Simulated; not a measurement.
# Bands by layer and vacuum level of the (110) face of zinc-blende GaP (18-atom slab), part 3 of 3

Aim: the bands that angle-resolved photoemission would see on the (110) face of zinc-blende GaP (18-atom slab), and the vacuum level.

DFT, PBEsol, plane-wave PAW, scalar-relativistic; PAW set soft_1.

So far, gap on the k-mesh (eV): step 2 (relaxation) 0.970.

## Step 3: Layer-resolved bands, DOS and potential (continued)

The planar mean, electrostatic potential oscillates, so the rows of the table below give means over windows of 1.93 Å about each position, cut where the curve ends. Its maxima inside the range that stand out by 2 % of the span (Å: eV): 7.7: 1.04, 10.1: 0.117, 12.0: -0.108, 14.0: -0.0704, 15.8: -0.0704, 17.7: -0.108, 19.6: 0.117, 22.0: 1.04. Its minima: 7.0: -3.53, 9.4: -3.01, 10.7: -2.59, 12.8: -2.52, 15.0: -2.52, 16.9: -2.52, 19.0: -2.59, 20.4: -3.01, 22.7: -3.53.

From the valence-band maximum. Table of planar mean, electrostatic potential by z; means over each step:

| z (Å) | planar mean, electrostatic potential (eV) |
| --- | --- |
| 0.96 | 5.31 |
| 2.90 | 5.31 |
| 4.83 | 5.16 |
| 6.76 | -0.148 |
| 8.69 | -1.84 |
| 10.62 | -1.65 |
| 12.55 | -1.69 |
| 14.48 | -1.68 |
| 16.41 | -1.69 |
| 18.34 | -1.66 |
| 20.27 | -1.89 |
| 22.20 | -1.30 |
| 24.13 | 4.00 |
| 26.06 | 5.31 |
| 27.99 | 5.31 |

Shapes are the site's partial DOS without matrix elements, which overweights lines from ligand s bands. Table of intensity by emission energy less the core level's binding energy, zero at the valence-band maximum; read off at these points; 7 of 10 lines; values in % of the unpolarised maximum:

| emission energy less the core level's binding energy (eV) | P K-beta | P K-beta, E along x | P K-beta, E along y | P K-beta, E along z | P L2,3 | Ga K-beta valence | Ga K-beta valence, E along x |
| --- | --- | --- | --- | --- | --- | --- | --- |
| -16.50 | 0.510 | 0.520 | 0.509 | 0.500 | 1.06 | 3.39 | 3.56 |
| -16.00 | 0.675 | 0.690 | 0.675 | 0.662 | 1.60 | 4.04 | 4.24 |
| -15.50 | 1.01 | 1.03 | 1.01 | 0.989 | 3.05 | 4.88 | 5.13 |
| -15.00 | 1.58 | 1.62 | 1.58 | 1.55 | 6.22 | 5.90 | 6.20 |
| -14.50 | 1.97 | 2.02 | 1.96 | 1.92 | 7.81 | 7.00 | 7.34 |
| -14.00 | 1.70 | 1.74 | 1.69 | 1.66 | 5.57 | 8.25 | 8.65 |
| -13.50 | 1.30 | 1.33 | 1.29 | 1.28 | 4.45 | 10.0 | 10.5 |
| -13.00 | 1.21 | 1.23 | 1.20 | 1.21 | 6.29 | 12.9 | 13.5 |
| -12.50 | 1.44 | 1.45 | 1.42 | 1.45 | 12.6 | 17.3 | 18.1 |
| -12.00 | 1.96 | 1.97 | 1.92 | 1.99 | 24.1 | 23.4 | 24.5 |
| -11.50 | 2.68 | 2.69 | 2.63 | 2.72 | 38.8 | 30.8 | 32.4 |
| -11.00 | 3.43 | 3.46 | 3.38 | 3.45 | 58.0 | 38.7 | 40.7 |
| -10.50 | 3.97 | 4.02 | 3.94 | 3.95 | 82.9 | 45.1 | 47.6 |
| -10.00 | 4.02 | 4.09 | 3.99 | 3.97 | 99.6 | 47.2 | 50.3 |
| -9.50 | 3.61 | 3.73 | 3.55 | 3.56 | 83.6 | 43.6 | 47.0 |
| -9.00 | 3.29 | 3.45 | 3.23 | 3.19 | 42.2 | 35.9 | 39.2 |
| -8.50 | 3.60 | 3.82 | 3.62 | 3.36 | 15.0 | 28.4 | 31.1 |
| -8.00 | 4.93 | 5.31 | 5.06 | 4.42 | 6.67 | 23.9 | 26.0 |
| -7.50 | 8.57 | 9.37 | 8.95 | 7.39 | 4.51 | 23.0 | 24.8 |
| -7.00 | 18.0 | 19.9 | 18.8 | 15.3 | 5.53 | 25.2 | 26.8 |
| -6.50 | 32.4 | 35.7 | 33.5 | 28.1 | 11.0 | 29.3 | 30.6 |
| -6.00 | 38.1 | 41.7 | 38.6 | 34.1 | 15.6 | 33.2 | 34.1 |
| -5.50 | 33.3 | 35.9 | 33.4 | 30.7 | 15.4 | 36.6 | 37.2 |
| -5.00 | 28.9 | 30.6 | 28.7 | 27.6 | 13.6 | 41.4 | 42.0 |
| -4.50 | 30.8 | 32.0 | 30.6 | 29.9 | 12.0 | 50.4 | 51.2 |
| -4.00 | 42.9 | 44.2 | 43.3 | 41.4 | 10.8 | 64.3 | 65.4 |
| -3.50 | 61.4 | 63.6 | 61.1 | 59.3 | 10.7 | 80.0 | 81.2 |
| -3.00 | 77.0 | 80.0 | 74.4 | 76.6 | 9.73 | 92.8 | 93.7 |
| -2.50 | 89.9 | 92.0 | 86.1 | 91.5 | 8.06 | 99.4 | 100 |
| -2.00 | 98.7 | 98.7 | 96.2 | 101 | 7.12 | 98.1 | 99.9 |
| -1.94 | 99.3 | 98.9 | 97.1 | 102 | 7.00 | 97.4 | 99.4 |
| -1.74 | 100.0 | 97.8 | 98.8 | 103 | 6.54 | 94.1 | 96.6 |
| -1.64 | 99.6 | 96.4 | 99.0 | 103 | 6.33 | 91.9 | 94.7 |
| -1.50 | 98.3 | 93.4 | 98.6 | 103 | 6.14 | 88.2 | 91.6 |
| -1.00 | 87.1 | 74.6 | 90.0 | 96.8 | 6.53 | 71.5 | 76.6 |
| -0.50 | 61.8 | 47.8 | 64.9 | 72.7 | 4.62 | 52.5 | 57.8 |
| 0.00 | 30.6 | 24.5 | 32.1 | 35.3 | 1.35 | 35.9 | 40.0 |
| 0.50 | 12.6 | 10.9 | 13.0 | 14.0 | 0.419 | 24.2 | 26.9 |
| 1.00 | 6.38 | 5.65 | 6.52 | 6.96 | 0.294 | 16.9 | 18.6 |

Window up to 4.4 eV. Shell moments, by row:

```csv
element,shell,occupied states an atom,centre of occupied part (eV),rms width of occupied part (eV),centre up to the window's top (eV),rms width up to the window's top (eV)
Ga,4s,1.08,-6.946,2.843,-3.506,5.254
Ga,4p,1.806,-4.904,3.672,-1.798,4.872
Ga,3d,9.989,-14.45,0.7049,-14.45,0.7987
P,3s,1.372,-9.205,2.847,-6.906,5.43
P,3p,3.7,-3.04,2.298,-1.932,3.165
```

The spectra weight each projected shell by its atomic cross section (Dirac–Hartree–Slater) and angular factor, for unpolarised light with the analyser at 45° from the beam. Broadening, on top of any smearing of the DOS itself: a Gaussian of 0.45 eV and a Lorentzian of 0.1 eV plus 0.05 times the binding energy (full widths), Fermi edge at 77 K. Each atom is damped by exp[−depth/(λ cos θ)], θ = 60° from the normal, λ from the universal curve. Curves are cut 10 eV under the photon energy, above any shell that the free atom's threshold puts out of reach, or at the lower edge of the window: 11.2 eV at 21.2 eV, 16.7 eV at 150 eV, 16.7 eV at 1486.7 eV and 16.7 eV at 5950 eV. Dipole terms alone, which is rough above 3 keV; no background, satellites or final-state effects.

How the area divides among the shells (%):

| shell | 21.2 eV | 150 eV | 1486.7 eV | 5950 eV |
| --- | --- | --- | --- | --- |
| Ga 4s | 0.4 | 0.3 | 3.2 | 19.8 |
| Ga 4p | 27.1 | 0.2 | 2.1 | 5.7 |
| Ga 3d | 0.0 | 95.5 | 86.1 | 52.3 |
| P 3s | 4.0 | 1.1 | 5.2 | 18.4 |
| P 3p | 68.4 | 2.9 | 3.4 | 3.8 |

Regions along c: top from 19.7 to 26.7 Å, middle from 11.8 to 17.9 Å.

The largest force component on a free atom is 0.016 eV/Å, so the atoms are at rest for these settings too.

## Step 4: Results

- ionisation potential: 5.31 eV
- electron affinity (Kohn–Sham): 4.34 eV

**Reading.** The valence top of the (110) face of zinc-blende GaP (18-atom slab) lies 5.31 eV below the vacuum and the lowest empty level 4.34 eV. Only the strongest levels a point were stored, too few to count surface states. At 21.2 eV the valence spectrum has its highest listed peaks within 10.8 eV at 1.8 eV (P 3p) and 6.2 eV (P 3p). At 1486.7 eV the valence spectrum has its highest listed peaks within 13 eV at 1.9 eV (P 3p), 6.2 eV (Ga 4s) and 10.0 eV (P 3s), and the deeper Ga 3d line at 14.5 eV is higher still (without the spin–orbit splitting that a measurement shows). The shell named is the one with most of the intensity, cross sections included, not always the one with most states there. In the main run, from 1486.7 eV towards hard X-rays the Ga 4s share grows by 17 points, as its cross section falls more slowly with photon energy than those of the shells it gains on. Semilocal functionals put filled localised shells such as Ga 3d too near the top of the filled states. The affinity uses the Kohn–Sham gap, which is too small, so the true affinity is lower and the true ionisation potential usually higher.

Wall times of the underlying runs (PBEsol, GaP, 18 atoms, cutoff 420 eV), all on 4 threads of Arm Neoverse V2, shared host:

| run | k-mesh | wall time |
| --- | --- | --- |
| relaxation of atoms | 6×4×1 | 83 s |
| SCF, states at listed k-points and DOS | 8×6×1 | 2.6 min |

[Logs are printed without paths, hosts, clocks, repeated set-up lines and the standing remarks that a program may print on its own settings, such as how far it seeks lower states.]

[Hosts, paths, dates, database ids (printed as entryN), source tags and the programs' standing remarks are cut or masked in the printed files.]

[Maps of the electrostatic potential energy from the program leave out the sawtooth potential of an applied field or a dipole correction, so their vacuum need not be flat; work functions include it.]
